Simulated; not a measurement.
# λ, α²F and ρ(T) of Ag (Fm-3m), part 2 of 3

Aim: how strongly do electrons couple to phonons in Ag (Fm-3m), and what resistivity does that give?

DFT PBE, scalar-relativistic, plane waves, PAW.

So far. Step 2 (Relaxation): The largest force is now zero by symmetry and the largest stress component 0.0011 GPa, small enough for phonons. The relaxed cell has a = 4.151 Å (conventional setting).

**3. Lattice stability: q 2×2×2, k 6×6×6**

Couplings are defined for a stable lattice alone, so phonons come first.

input.yaml

```yaml
crystal:
  lattice:
    - [0.0, 2.0753695766, 2.0753695766]
    - [2.0753695766, 0.0, 2.0753695766]
    - [2.0753695766, 2.0753695766, 0.0]
  atoms:
    - { symbol: Ag, position: [0.0, 0.0, 0.0] }
kpoints:
  mp_grid: { grid: [6, 6, 6] }
hamiltonian:
  xc: pbe
scf:
  occupations: { method: methfessel_paxton, width: 0.2 }
output:
  eigenvalues: true
phonons:
  method: dfpt
  qmesh: [2, 2, 2]
  temperatures: { t_max: 1000, t_step: 50 }
  qpath:
    path:
      - [[0.0, 0.0, 0.0], [0.5, 0.0, 0.5], [0.625, 0.25, 0.625]]
      - [[0.375, 0.375, 0.75], [0.0, 0.0, 0.0], [0.5, 0.5, 0.5], [0.5, 0.25, 0.75], [0.5, 0.0, 0.5]]
    npoints: 10
```

Command:

```console
dft run input.yaml --threads 4 --pin off --max-ram 10240MiB --backend cpu --events-out ev --progress --plain --runs-dir out
```

Numbers of over 12 decimals in the logs are rounded to 6 here.

Output:

```text
[...]
Crystal: 1 atoms, lattice volume = 17.878 Å³
Basis set: ecut = 420 eV, 339 PW (Γ), exchange–correlation on 40×40×40 points (8 copies of the dense FFT grid, shifted against one another)
Bands: 14, of which v1, the nominal top of the filled ones, is band 10 counted from 1 (9 counted from 0)
Symmetry: 48 space group operations
k-points: 16 of 216
[...]
SCF iter   1: F=—  HF=-7590.488550 eV  |F-HF|=—  |Δ(HF+E_count)|=         —  Δρ=8.19e-4  dr2=2.80e-5  ethr=1.77e-3  ⟨swp⟩=4.0  Hψ=1056  notcnv=0
[...]
SCF iter   6: F=-7590.488795 eV  HF=-7590.488795 eV  |F-HF|=3.64e-12  |Δ(HF+E_count)|=  5.31e-10  S|Δr|=    0.00e0  Δρ=2.32e-7  dr2=1.38e-12  ethr=1.00e-12  ⟨swp⟩=5.8  Hψ=909  notcnv=0
SCF 1 converged in 6 iterations: F = -7590.488795 eV  dr2 = 1.38e-12
[...]
NSCF: frozen V_eff on 16 k-points
[...]
DFPT response loops at q = (0, 0, 0) (fractional): preconditioner auto → Kerker (q_TF=auto, 2.756 Å⁻¹) (partly filled bands, converged f_vac=0.000); β = 1.00, the filter's whole step (`scf.mixing.beta` (0.50) is not read by the response loops under this deck's `scf.mixing.preconditioner`; to damp them name `kerker` or `kerker_dos`, under which they read `scf.mixing.beta`, and type it under 1.00, their step now; both keys bind the ground state too); Broyden in place of MSR1
[...]
SCF converged after 6 iterations
Stability not checked: this state was not tested for a lower state beside it, because cold or Methfessel-Paxton smearing, or corrected tetrahedra, fill the levels in a way that the test cannot read (fill_not_monotonic; see scf.lower_state_search)
Free energy (F): -7590.488795 eV
[...]
Internal energy: -7590.484211 eV  (E = F + TS)
E sigma→0 (E₀):  -7590.487649 eV
Entropy (-TS):   -0.004584 eV (-4.584 meV/atom)
Fermi energy:    16.126952 eV
[...]
--- Band table (eV; the first three rows and the last of 16) ---
  k-point 0: bands = [... 6 lower, 11.6971, 11.6971, 12.6524, 12.6524, 32.1024, 35.4117, 35.4117, 35.4117]
  k-point 1: bands = [... 6 lower, 11.8602, 11.8602, 12.6290, 12.6290, 30.2007, 32.9278, 35.5382, 35.5382]
  k-point 2: bands = [... 6 lower, 11.8015, 13.0430, 13.0430, 13.1451, 23.9800, 32.0463, 34.6244, 34.6244]
  k-point 15: bands = [... 6 lower, 12.2722, 12.8852, 13.5803, 20.1840, 22.8558, 24.0942, 24.7739, 35.8114]
--- Phonons (Γ-DFPT): 1 representative perturbation + reference (Σ response iterations 3) ---
  ASR residual: 1.681e-5 → 0.000e0 eV/Å²; symmetrization residual: 4.851e-12 eV/Å²
  ASR residual per site (eV/Å²): 1.68e-5
  Γ frequencies (cm⁻¹): 0.00 0.00 0.00
--- Phonons (arbitrary-q DFPT): 3 irreducible q on the 2×2×2 mesh ---
  q = [0.0000, 0.0000, 0.0000] (star 1, of the zone-centre solve; hermiticity 3.72e-8, symmetrization 2.88e-7): -0.00 -0.00 -0.00
  q = [0.0000, 0.0000, -0.5000] (star 4, 1 solved perturbation on 68 of 216 k-point pairs; hermiticity 3.39e-9, symmetrization 1.70e-9): 70.81 70.81 161.69
  q = [0.0000, -0.5000, -0.5000] (star 3, 2 solved perturbations in 76 linear systems a pass and spin channel, the states on 46 of 216 k-point pairs; hermiticity 1.95e-8, symmetrization 5.63e-9): 101.39 101.39 157.95
  sum rule: each row above includes the acoustic sum rule's correction from the zone centre's row sums; it moved no ω² by more than (0.21 cm⁻¹)²
  mesh force constants: q→R imaginary residual 0.00e0; ASR residual 1.681e-5 → 0.000e0 eV/Å²; symmetrization residual 1.776e-15 eV/Å²
  interpolated dispersion: 62 rows × 3 modes
  density of states and harmonic sums: on the 26×26×26 q-mesh, interpolated from the force constants of a 2×2×2 supercell (no non-analytic term)
  largest difference from the sums on the solved wave vectors: F 7.53e-2 eV, S 1.08e-4 and C_V 3.23e-5 eV/K
  zero-point energy: 0.019225 eV/cell   skipped modes (ω ≤ 0): 3   left out of the sums: 5.69e-5 of the cell's modes: C_V's classical limit lies that fraction below 3 k_B per atom; for a crystal, a wire or a layer, F and S can be off by more, and a phonons.interpolated_qmesh denser along its periods is the remedy for the sampling
```

Elapsed: 1.4 s, on 4 threads of Arm Neoverse V2, shared host; peak memory 0.34 GiB; 4.6 s of CPU time.

This step gave:

| Property | Result |
| --- | --- |
| zero point energy | 0.01922 eV/cell |
| share of imaginary modes in the plain interpolation between solved wavevectors | 0 |
| highest frequency, solved or plainly interpolated | 161.7 cm⁻¹ |
| Debye temperature (second moment) | 201 K |

Solved on the 2×2×2 mesh alone; all other wavevectors are interpolated. Phonon branches along the path, in cm⁻¹:

| point | branch 1 | branch 2 | branch 3 |
| --- | --- | --- | --- |
| Γ | 0 | 0 | 0 |
| halfway | 73 | 73 | 113 |
| X | 101 | 101 | 158 |
| halfway | 99 | 109 | 155 |
| U | 93 | 125 | 145 |
| jump to K | 93 | 125 | 145 |
| halfway | 54 | 85 | 122 |
| Γ | 0 | 0 | 0 |
| halfway | 50 | 50 | 114 |
| L | 71 | 71 | 162 |
| halfway | 84 | 107 | 151 |
| W | 102 | 134 | 134 |
| halfway | 102 | 112 | 151 |
| X | 101 | 101 | 158 |

The phonon branches as a text plot (rows in cm⁻¹):

```
    158 |           ***                         *****          **
    152 |         **   **                      *     **      **
    145 |                **                   *        **   *
    138 |        *         ****                          * *
    131 |       *          *   *             *           ***
    125 |                ** *   *                       *
    118 |               *                              *    **
    111 |      *       *     **             *                 *
    104 |            **          *                    *  ********
     98 |         *** ***      *           *         *
     91 |    **  *       **                            **
     84 |       *          *    * **                * *
     77 |                   *                      ***
     71 |   *  *             **  *        *     ****
     64 |    **                *              **
     57 |                           *        *
     51 |  **                   * **     *  *
     44 |                        *         *
     37 |                           *
     30 |  *                      ** *    *
     24 | *                         *   **
     17 | *                          *
     10 |                            *  *
      3 |*                            **
         Γ           X  U|K            Γ         L        W     X
```

Lowest modes at the softest wavevector of the mesh. Modes at q = (0.500, 0.000, 0.000):

| mode | frequency (cm⁻¹) |
| --- | --- |
| 1 | 70.8 |
| 2 | 70.8 |
| 3 | 161.7 |

Displacements in mode 2 (70.8 cm⁻¹), the largest set to 1, in the home cell:
```
Ag1  0.00 -1.00  1.00
```

Displacements in mode 3 (161.7 cm⁻¹), the largest set to 1, in the home cell:
```
Ag1  1.00 -1.00 -1.00
```

Among the solved wavevectors the lowest mode, translations apart, is 70.8 cm⁻¹, so these are real on this k mesh.

**4. Electron–phonon run: q 2×2×2, k 6×6×6, scattering 12×12×12**

A first run on coarse meshes.

Edit input.yaml of step 3 so:

```diff
@@ -24 +24,6 @@
     npoints: 10
+  electrical_resistivity:
+    mesh: [12, 12, 12]
+    temperatures: [20.0, 50.0, 80.0, 100.0, 150.0, 200.0, 273.0, 300.0, 400.0, 500.0, 600.0, 800.0]
+  superconductivity: { mesh: [12, 12, 12], eliashberg_equations: false }
+  electron_occupations: "off"
```

Output:

```text
[...]
Crystal: 1 atoms, lattice volume = 17.878 Å³
Basis set: ecut = 420 eV, 339 PW (Γ), exchange–correlation on 40×40×40 points (8 copies of the dense FFT grid, shifted against one another)
Bands: 14, of which v1, the nominal top of the filled ones, is band 10 counted from 1 (9 counted from 0)
Symmetry: 48 space group operations
k-points: 16 of 216
[...]
SCF iter   1: F=—  HF=-7590.488550 eV  |F-HF|=—  |Δ(HF+E_count)|=         —  Δρ=8.19e-4  dr2=2.80e-5  ethr=1.77e-3  ⟨swp⟩=4.0  Hψ=1056  notcnv=0
[...]
SCF iter   6: F=-7590.488795 eV  HF=-7590.488795 eV  |F-HF|=3.64e-12  |Δ(HF+E_count)|=  5.31e-10  S|Δr|=    0.00e0  Δρ=2.32e-7  dr2=1.38e-12  ethr=1.00e-12  ⟨swp⟩=5.8  Hψ=909  notcnv=0
SCF 1 converged in 6 iterations: F = -7590.488795 eV  dr2 = 1.38e-12
[...]
SCF iter   1: F=—  HF=-7590.488550 eV  |F-HF|=—  |Δ(HF+E_count)|=         —  Δρ=8.19e-4  dr2=2.80e-5  ethr=1.77e-3  ⟨swp⟩=4.0  Hψ=1056  notcnv=0
[...]
SCF iter   6: F=-7590.488795 eV  HF=-7590.488795 eV  |F-HF|=5.46e-12  |Δ(HF+E_count)|=  5.31e-10  S|Δr|=    0.00e0  Δρ=2.31e-7  dr2=1.39e-12  ethr=1.00e-12  ⟨swp⟩=2.9  Hψ=475  notcnv=0
SCF 2 converged in 6 iterations: F = -7590.488795 eV  dr2 = 1.39e-12
[...]
SCF converged after 6 iterations
[...]
Free energy (F): -7590.488795 eV
[...]
Internal energy: -7590.484211 eV  (E = F + TS)
E sigma→0 (E₀):  -7590.487649 eV
Entropy (-TS):   -0.004584 eV (-4.584 meV/atom)
Fermi energy:    16.126952 eV
[...]
--- Band table (eV; the first three rows and the last of 16) ---
  k-point 0: bands = [... 6 lower, 11.6971, 11.6971, 12.6524, 12.6524, 32.1024, 35.4117, 35.4117, 35.4117]
  k-point 1: bands = [... 6 lower, 11.8602, 11.8602, 12.6290, 12.6290, 30.2007, 32.9278, 35.5382, 35.5382]
  k-point 2: bands = [... 6 lower, 11.8015, 13.0430, 13.0430, 13.1451, 23.9800, 32.0463, 34.6244, 34.6244]
  k-point 15: bands = [... 6 lower, 12.2722, 12.8852, 13.5803, 20.1840, 22.8558, 24.0942, 24.7739, 35.8114]
[...]
ASR residual: 5.271e-5 → 0.000e0 eV/Å²; symmetrization residual: 4.851e-12 eV/Å²
  ASR residual per site (eV/Å²): 5.27e-5
  Γ frequencies (cm⁻¹): 0.00 0.00 0.00
--- Phonons (arbitrary-q DFPT): 3 irreducible q on the 2×2×2 mesh ---
[...]
interpolated dispersion: 62 rows × 3 modes
[...]
--- Electrical resistivity: potentials and phonons of a 2×2×2 supercell ---
  scattering by harmonic phonons alone, with no dipole-dipole term; scattering by other electrons, impurities, surfaces and spin disorder is left out, and so is spin–orbit coupling
  the resistivity is that of a variational response, whose dependence on the energy is improved iteratively
  at the Fermi level of each mesh (of a tensor a third of its trace):
           mesh   spin    states/(eV spin)  plasma energy (eV)         λ      λ_tr    ħω_log (meV)
       12×12×12                     0.1375              8.9524    0.1339    0.1310          11.920
          6×6×6                     0.1412              9.1921    0.1406    0.1404          11.903
          3×3×3                     0.1236              8.4437    0.1784    0.1786          12.799
  resistivity on the deck's mesh, µΩ·cm:
     T (K)       trace/3  mesh converged            xx            yy            zz    lowest order   relaxation time
     20.00     5.1455e-3              no     5.1455e-3     5.1455e-3     5.1455e-3       1.1651e-2         6.3178e-3
     50.00     1.4363e-1             yes     1.4363e-1     1.4363e-1     1.4363e-1       1.7672e-1         1.4152e-1
     80.00     3.6989e-1             yes     3.6989e-1     3.6989e-1     3.6989e-1       4.0249e-1         3.6985e-1
    100.00     5.1948e-1             yes     5.1948e-1     5.1948e-1     5.1948e-1       5.5166e-1         5.2395e-1
    150.00     8.7431e-1             yes     8.7431e-1     8.7431e-1     8.7431e-1       9.1095e-1         8.9016e-1
    200.00      1.2130e0             yes      1.2130e0      1.2130e0      1.2130e0        1.2580e0          1.2389e0
    273.00      1.6950e0             yes      1.6950e0      1.6950e0      1.6950e0        1.7544e0          1.7344e0
    300.00      1.8714e0             yes      1.8714e0      1.8714e0      1.8714e0        1.9363e0          1.9156e0
    400.00      2.5203e0             yes      2.5203e0      2.5203e0      2.5203e0        2.6064e0          2.5816e0
    500.00      3.1662e0             yes      3.1662e0      3.1662e0      3.1662e0        3.2744e0          3.2446e0
    600.00      3.8116e0             yes      3.8116e0      3.8116e0      3.8116e0        3.9424e0          3.9055e0
    800.00      5.1050e0             yes      5.1050e0      5.1050e0      5.1050e0        5.2846e0          5.2294e0
  mean free path at 20 K (of a tensor a third of its trace): 23714 nm by what each carries, 16906 by the Fermi surface alone
  Hall coefficient in a weak field at 20 K (a third of the trace): -1.033e-10 m³/C (as a tensor it moves by 16.9 % between the two finest meshes); by each state's relaxation time: -1.093e-10 m³/C; by a constant relaxation time: -8.484e-11 m³/C
[...]
the resistivity times a path that all electrons share, by the Fermi surface of the deck's mesh alone (a third of the trace): 8.699e-16 Ω·m²
  not converged in the mesh (λ; λ_tr; the resistivity at 20 K by 4.52 %): between neighbouring meshes, the two finest first, λ moves by 4.99 % and 26.84 %, λ_tr by 7.16 % and 27.19 % and the resistivity by up to 4.52 % and 48.90 %; an estimate, no bound, puts it up to 7.5e-7 % above the Boltzmann equation's exact value after up to 5 iterations (at most 30 are made, fewer where the estimate is under 1.0e-6 % of each spin channel's own resistivity)
  vibrations of 8 cells: unjudged by the run; compare a larger repeat
  the changes of the potential over all sites missed a rigid shift's by 0.00 % (the site terms' by 0.15 %)
  between the force constants' wavevectors the phonons are obtained by Fourier interpolation alone: phonons.electron_occupations is off
--- Superconductivity: potentials and phonons of a 2×2×2 supercell ---
  pairing by harmonic phonons, in the closed forms alone; spin fluctuations are left out, and so is spin–orbit coupling
           mesh         λ    ħω_log (meV)  μ* declared at (meV)
       12×12×12    0.1339          11.920               13.354
          6×6×6    0.1406          11.903               13.263
          3×3×3    0.1784          12.799               14.070
  λ by the species' shares of the modes' patterns: Ag 0.1339
  transition temperature on the deck's mesh (K), isotropic and anisotropic, restricted to the Fermi surface (FSR) and over the full bandwidth (FBW), and the last with the density of states resolved in a narrower window:
        μ*   McMillan   Allen–Dynes      iso. FSR      iso. FBW    aniso. FSR    aniso. FBW  narrow window
      0.08      0.000         0.000             -             -             -             -              -
      0.10      0.000         0.000             -             -             -             -              -
      0.12      0.000         0.000             -             -             -             -              -
      0.13          -             -             -             -             -             -              -
      0.14          -             -             -             -             -             -              -
      0.16          -             -             -             -             -             -              -
      0.20          -             -             -             -             -             -              -
  not judged without the Eliashberg equations: between neighbouring meshes, the two finest first, λ moves by 4.99 % and 26.84 %
  vibrations of 8 cells: unjudged by the run; compare a larger repeat
[...]
```

It took 6.2 s on 4 threads; peak memory 0.41 GiB; 21 s of CPU time.

Numbers from this step:

```
resistivity at 300 K                 : 1.871 μΩ cm
coupling constant λ                  : 0.1339
density of states at the Fermi level : 0.1375 states/eV a spin and cell
log mean phonon energy ħω_log        : 11.92 meV
transport coupling constant λ_tr     : 0.131, 0.131, 0.131 (xx, yy, zz)
Drude plasma energy                  : 8.952, 8.952, 8.952 eV (xx, yy, zz)
resistivity times mean free path     : 8.699, 8.699, 8.699 × 10⁻¹⁶ Ω m² (xx, yy, zz)
second-moment phonon energy ħω₂      : 13.35 meV
coupling λ by branch                 : 0.0423, 0.0515, 0.0402 (branches by rank of frequency)
```

Table of Eliashberg function α²F by phonon energy; read off at these points:

| phonon energy (meV) | α²F | α²F tr |
| --- | --- | --- |
| 1.0 | 0 | 0 |
| 2.0 | 3.3e-4 | 1.0e-4 |
| 3.0 | 0.00193 | 4.7e-4 |
| 4.0 | 0.00342 | 0.00151 |
| 5.0 | 0.00601 | 0.00391 |
| 6.0 | 0.00950 | 0.00795 |
| 7.0 | 0.0151 | 0.0157 |
| 8.0 | 0.0238 | 0.0294 |
| 9.0 | 0.0475 | 0.0671 |
| 10.0 | 0.0516 | 0.0674 |
| 11.0 | 0.0692 | 0.0840 |
| 12.0 | 0.0989 | 0.109 |
| 12.3 | 0.115 | 0.123 |
| 13.0 | 0.0579 | 0.0572 |
| 14.0 | 0.0696 | 0.0604 |
| 15.0 | 0.0715 | 0.0558 |
| 15.6 | 0.0750 | 0.0558 |
| 16.0 | 0.0403 | 0.0301 |
| 17.0 | 0.0476 | 0.0351 |
| 18.0 | 0.154 | 0.120 |
| 18.2 | 0.154 | 0.124 |
| 19.0 | 0.0635 | 0.0528 |

Resistivity, by row:

| T (K) | ρ_xx (μΩ cm) | ρ_yy | ρ_zz | ρ by Ziman's lowest order, mean | ρ by relaxation times, mean | within 2 % of the coarser mesh |
| --- | --- | --- | --- | --- | --- | --- |
| 20 | 0.005146 | 0.005146 | 0.005146 | 0.01165 | 0.006318 | no |
| 50 | 0.1436 | 0.1436 | 0.1436 | 0.1767 | 0.1415 | yes |
| 80 | 0.3699 | 0.3699 | 0.3699 | 0.4025 | 0.3699 | yes |
| 100 | 0.5195 | 0.5195 | 0.5195 | 0.5517 | 0.524 | yes |
| 150 | 0.8743 | 0.8743 | 0.8743 | 0.9109 | 0.8902 | yes |
| 200 | 1.213 | 1.213 | 1.213 | 1.258 | 1.239 | yes |
| 273 | 1.695 | 1.695 | 1.695 | 1.754 | 1.734 | yes |
| 300 | 1.871 | 1.871 | 1.871 | 1.936 | 1.916 | yes |
| 400 | 2.52 | 2.52 | 2.52 | 2.606 | 2.582 | yes |
| 500 | 3.166 | 3.166 | 3.166 | 3.274 | 3.245 | yes |
| 600 | 3.812 | 3.812 | 3.812 | 3.942 | 3.905 | yes |
| 800 | 5.105 | 5.105 | 5.105 | 5.285 | 5.229 | yes |

By its own test the run is not converged in the mesh. λ = 0.134 and 1.87 μΩ cm at 300 K.

**5. Resistivity: q 3×3×3, k 9×9×9, scattering 16×16×16**

The next rung changes the q mesh, which sets the reach of the force constants and couplings; the k mesh of the density and its response; the scattering mesh, which samples the Fermi surface; the phonon self-energy between the q points, now taken in.

input.yaml, the sections that differ from step 4:

```yaml
kpoints:
  mp_grid: { grid: [9, 9, 9] }
phonons:
  method: dfpt
  qmesh: [3, 3, 3]
  temperatures: { t_max: 1000, t_step: 50 }
  qpath:
    path:
      - [[0.0, 0.0, 0.0], [0.5, 0.0, 0.5], [0.625, 0.25, 0.625]]
      - [[0.375, 0.375, 0.75], [0.0, 0.0, 0.0], [0.5, 0.5, 0.5], [0.5, 0.25, 0.75], [0.5, 0.0, 0.5]]
    npoints: 10
  electrical_resistivity:
    mesh: [16, 16, 16]
    temperatures: [20.0, 50.0, 80.0, 100.0, 150.0, 200.0, 273.0, 300.0, 400.0, 500.0, 600.0, 800.0]
  superconductivity: { mesh: [16, 16, 16] }
# crystal, hamiltonian, scf, output: as in step 4
```

Output:

```text
[...]
Crystal: 1 atoms, lattice volume = 17.878 Å³
Basis set: ecut = 420 eV, 339 PW (Γ), exchange–correlation on 40×40×40 points (8 copies of the dense FFT grid, shifted against one another)
Bands: 14, of which v1, the nominal top of the filled ones, is band 10 counted from 1 (9 counted from 0)
Symmetry: 48 space group operations
k-points: 35 of 729
[...]
not converged in the mesh (λ): between neighbouring meshes, the two finest first, λ moves by 2.53 % and 4.45 % and the anisotropic transition temperature over the full bandwidth at μ* = 0.13 by nothing (neither mesh has one) and nothing (neither mesh has one); converged means that the two finest part by at most 2.00 % and 5.00 %
  vibrations of 27 cells: unjudged by the run; compare a larger repeat
[...]
[key lines of the parts left out:]
SCF converged after 6 iterations
Free energy (F): -7590.570672 eV
Fermi energy:    16.690448 eV
```

Elapsed: 46 s, on 4 threads; peak memory 2.2 GiB; 2.9 min of CPU time.

This step gave:

- zero point energy: 0.01923 eV/cell
- highest frequency, solved or plainly interpolated: 159.1 cm⁻¹
- resistivity at 300 K: 1.956 μΩ cm
- coupling constant λ: 0.1478
- density of states at the Fermi level: 0.1383 states/eV a spin and cell
- log mean phonon energy ħω_log: 11.67 meV
- transport coupling constant λ_tr: 0.1358, 0.1358, 0.1358 (xx, yy, zz)
- Drude plasma energy: 8.964, 8.964, 8.964 eV (xx, yy, zz)
- resistivity times mean free path: 8.676, 8.676, 8.676 × 10⁻¹⁶ Ω m² (xx, yy, zz)
- second-moment phonon energy ħω₂: 13.10 meV
- coupling λ by branch: 0.0424, 0.0551, 0.0503 (branches by rank of frequency)

Phonon-limited, linearised Boltzmann equation on a 16x16x16 mesh. Table of resistivity, along x by temperature:

| temperature (K) | resistivity, along x (μΩ cm) |
| --- | --- |
| 20 | 0.00586 |
| 50 | 0.154 |
| 80 | 0.391 |
| 100 | 0.546 |
| 150 | 0.916 |
| 200 | 1.27 |
| 273 | 1.77 |
| 300 | 1.96 |
| 400 | 2.63 |
| 500 | 3.31 |
| 600 | 3.98 |
| 800 | 5.33 |

By its own test the run is not converged in the mesh. λ = 0.148 and 1.96 μΩ cm at 300 K, against 0.134 and 1.87 in the run with q 2×2×2, k 6×6×6, scattering 12×12×12 (+10.4 % and +4.5 %). N(E_F) moves by +0.6 % and the coupling-weighted phonon energy by -1.9 %; λ goes as N/ω², which would give +4.5 % if the matrix elements stayed.

(Continued in part 3 of 3.)

[Logs are printed without paths, hosts, clocks, repeated set-up lines and the standing remarks that a program may print on its own settings, such as how far it seeks lower states.]

[Hosts, paths, dates, database ids (printed as entryN), source tags and the programs' standing remarks are cut or masked in the printed files.]
